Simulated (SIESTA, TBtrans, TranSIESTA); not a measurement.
# Current at 1 V through a germanium chain with one stretched bond: rigid or sliding transmission

A self-consistent calculation of the current through an atomic junction has to be repeated at every voltage. It is therefore tempting to compute the transmission once, at zero bias, and to integrate it over the bias window. This requires a decision on what the voltage does to the transmission function. We take a germanium chain between metallic leads, with one bond drawn out by 2.0 Å, and ask which of two simple rules comes nearer to the self-consistent current at 1 V: keeping the transmission fixed in energy, or letting each half of the junction slide with its lead.

The junction is a model. Its atoms sit at positions built from typical bond lengths, without relaxation, and its leads are themselves monatomic chains.

## From the Landauer formula to two estimates

For coherent, elastic transport the current is

I = (2e/h) ∫ T(E) [f_L(E) − f_R(E)] dE

where T is the transmission per spin and the factor 2 counts the spins. We measure E from the mean of the two chemical potentials and raise the left lead by eV/2. At zero temperature the bracket is 1 between −eV/2 and +eV/2 and 0 outside, so that

I = G₀ V ⟨T⟩, G₀ = 2e²/h

with ⟨T⟩ the mean over the window.

The stretched bond is now treated as a weak link with coupling t′ between two ends. The golden rule gives a current per spin and energy interval of (2πe/ħ)|t′|²ρ_Lρ_R. Setting this equal to (e/h)T gives

T(E) = 4π² |t′|² ρ_L(E) ρ_R(E)

Here ρ_L and ρ_R are the densities of states per spin at the two ends. One dominant channel is assumed, and repeated reflection across the link is neglected. At zero bias the symmetry of the junction makes ρ_L = ρ_R, so each is proportional to √T(E) if t′ is constant.

**Sliding halves.** If the whole voltage drops at the link, the left density of states moves up by eV/2 and the right one down by eV/2. Then

T(E, V) = √[T(E − eV/2) T(E + eV/2)]

Inside the window this pairs filled states of the left end with empty states of the right end. It draws on the zero-bias function from −eV to +eV.

**Rigid transmission.** Here T(E, V) = T(E, 0), as would suit a level in the middle of the voltage drop.

The two rules coincide when ln T is a straight line in E, because the geometric mean of two points placed symmetrically about E then equals the value at E. Only the curvature of ln T separates them.

## The numbers at 1 V

| quantity | symbol | value | unit | origin |
| --- | --- | --- | --- | --- |
| size of the bias | V | 1 | V | chosen condition |
| zero-bias transmission per spin at −1.000 eV from the Fermi level | T_0 | 0.06117 | – | computed [1] |
| zero-bias transmission per spin at −0.750 eV from the Fermi level | T_1 | 0.07524 | – | computed [1] |
| zero-bias transmission per spin at −0.500 eV from the Fermi level | T_2 | 0.09445 | – | computed [1] |
| zero-bias transmission per spin at −0.250 eV from the Fermi level | T_3 | 0.1112 | – | computed [1] |
| zero-bias transmission per spin at +0.000 eV from the Fermi level | T_4 | 0.1212 | – | computed [1] |
| zero-bias transmission per spin at +0.250 eV from the Fermi level | T_5 | 0.1280 | – | computed [1] |
| zero-bias transmission per spin at +0.500 eV from the Fermi level | T_6 | 0.1347 | – | computed [1] |
| zero-bias transmission per spin at +0.750 eV from the Fermi level | T_7 | 0.1425 | – | computed [1] |
| zero-bias transmission per spin at +1.000 eV from the Fermi level | T_8 | 0.1518 | – | computed [1] |
| level of the transmission function | level | PBE, SZP atomic-orbital basis | – | computed [1] |

[1] Computed: TBtrans 5.4.2, PBE, numerical atomic orbitals (SZP), PseudoDojo norm-conserving files converted to PSML; open system by non-equilibrium Green functions.

Constants: G_0 = 7.7481×10⁻⁵ S.

The window runs from −0.5 to +0.5 eV, and we use five points 0.25 eV apart. For the sliding halves, each point combines the zero-bias values 0.5 eV below and 0.5 eV above it:

C₁ = √(T₀T₄) = √(0.06117 × 0.1212) = 0.08610

C₂ = √(T₁T₅) = √(0.07524 × 0.1280) = 0.09814

C₃ = √(T₂T₆) = √(0.09445 × 0.1347) = 0.1128

C₄ = √(T₃T₇) = √(0.1112 × 0.1425) = 0.1259

C₅ = √(T₄T₈) = √(0.1212 × 0.1518) = 0.1356

Simpson's rule has the weights 1, 4, 2, 4, 1. Division by their sum, 12, gives the mean:

C̄ = (0.08610 + 4 × 0.09814 + 2 × 0.1128 + 4 × 0.1259 + 0.1356)/12 = 0.1120

I_slide = G₀C̄V = 7.7481×10⁻⁵ S × 0.1120 × 1 V = 8.68 µA

The rigid estimate takes the zero-bias values inside the window as they stand:

T̄ = (0.09445 + 4 × 0.1112 + 2 × 0.1212 + 4 × 0.1280 + 0.1347)/12 = 0.1190

I_rigid = G₀T̄V = 7.7481×10⁻⁵ S × 0.1190 × 1 V = 9.22 µA

| step | symbol | value | unit |
| --- | --- | --- | --- |
| sliding transmission at point 1 of the window | C_1 | 0.08610 | – |
| sliding transmission at point 2 of the window | C_2 | 0.09814 | – |
| sliding transmission at point 3 of the window | C_3 | 0.1128 | – |
| sliding transmission at point 4 of the window | C_4 | 0.1259 | – |
| sliding transmission at point 5 of the window | C_5 | 0.1356 | – |
| mean sliding transmission | C̄ | 0.1120 | – |
| current with sliding halves | I_slide | 8.68 | µA |
| mean rigid transmission | T̄ | 0.1190 | – |
| current with the rigid transmission | I_rigid | 9.22 | µA |

A common factor in all the transmissions passes in full to both currents and leaves their ratio unchanged. Such a factor is a real concern here, because a small atomic-orbital basis can describe the tails of the orbitals across a stretched bond poorly. The order of the two estimates is much safer than their absolute size.

## Against the self-consistent current

The reference is a computed current, with density and potential solved self-consistently at 1 V. It uses the same functional and basis as the zero-bias transmission, so the comparison tests mainly the treatment of the bias. The reference also has thermally broadened window edges, which matter little for so smooth a transmission.

| quantity | by hand | reference | unit | hand value less reference |
| --- | --- | --- | --- | --- |
| current, sliding halves | 8.68 | 8.68 (a) | µA | 0 (+0.0 %) |
| current, rigid transmission | 9.22 | 8.68 (a) | µA | +0.54 (+6.2 %) |

(a) Full calculation, as in [1].

The sliding estimate agrees with the reference, while the rigid one is 6.2 % too high. The transmission inside the window shows where the difference arises.

transmission in the bias window at zero bias and in the run under bias (belongs to the reference; energies from the mean of the two chemical potentials) (computed: TBtrans 5.4.2, PBE, numerical atomic orbitals (SZP), PseudoDojo norm-conserving files converted to PSML; open system by non-equilibrium Green functions):

| E (eV) | T, zero bias | T, under bias |
| --- | --- | --- |
| −0.500 | 0.0945 | 0.0827 |
| −0.250 | 0.111 | 0.0991 |
| 0 | 0.121 | 0.114 |
| 0.250 | 0.128 | 0.126 |
| 0.500 | 0.135 | 0.135 |

Under bias the transmission falls in the lower part of the window and hardly changes at the top. The rigid rule misses this fall. The sliding rule reproduces most of it: at the centre it gives 0.1128 against 0.114 in the run. At the lower edge it gives 0.0861 against 0.0827, about 4 % too high. This excess is offset by slightly low values at −0.25 eV and at the centre, so the agreement of the currents to the last digit is somewhat better than the rule itself.

## Where the sliding rule fails

The rule needs a weak link that takes nearly all of the voltage. With a less stretched bond, repeated reflection matters and the drop spreads into the chain. A resonance inside the junction also breaks the product form, and neither estimate contains charging or a change in the shape of the barrier.

Several channels need not spoil the rule. In a straight germanium chain the two π channels are equal by symmetry, and together they merely double T. Channels with different energy dependence, such as σ and π, would make the square root of the product of total transmissions too large, because the geometric mean of two sums is never smaller than the sum of the separate geometric means.

## What the agreement says about the chain

For this junction, letting the halves slide is the better estimate. The zero-bias transmission rises steeply below the Fermi level and more slowly above it. The run under bias indicates that this shape belongs mainly to the two germanium ends, each of which follows its own lead. A chain screens poorly, and some of the voltage could have dropped inside the ends; the agreement suggests that at 1 V the stretched bond nevertheless takes most of it.

Wall times in the study that this comes from, which may hold more runs than are used here (PBE, Ge, k-mesh 1×1×2, basis SZP, transverse mesh 1×1), all on 2 MPI ranks of Arm Neoverse V1, shared host:

| program | run | atoms | runs | wall time |
| --- | --- | --- | --- | --- |
| SIESTA | SCF | 4 | 1 | 4.9 s |
| TranSIESTA | SCF | 12 | 6 | 16 to 37 s each |
| TBtrans | transmission | 12 | 2 | 2.5 to 3.2 s each |

Each time is that of one step. Some steps read the files of earlier runs, which need not all be listed here.
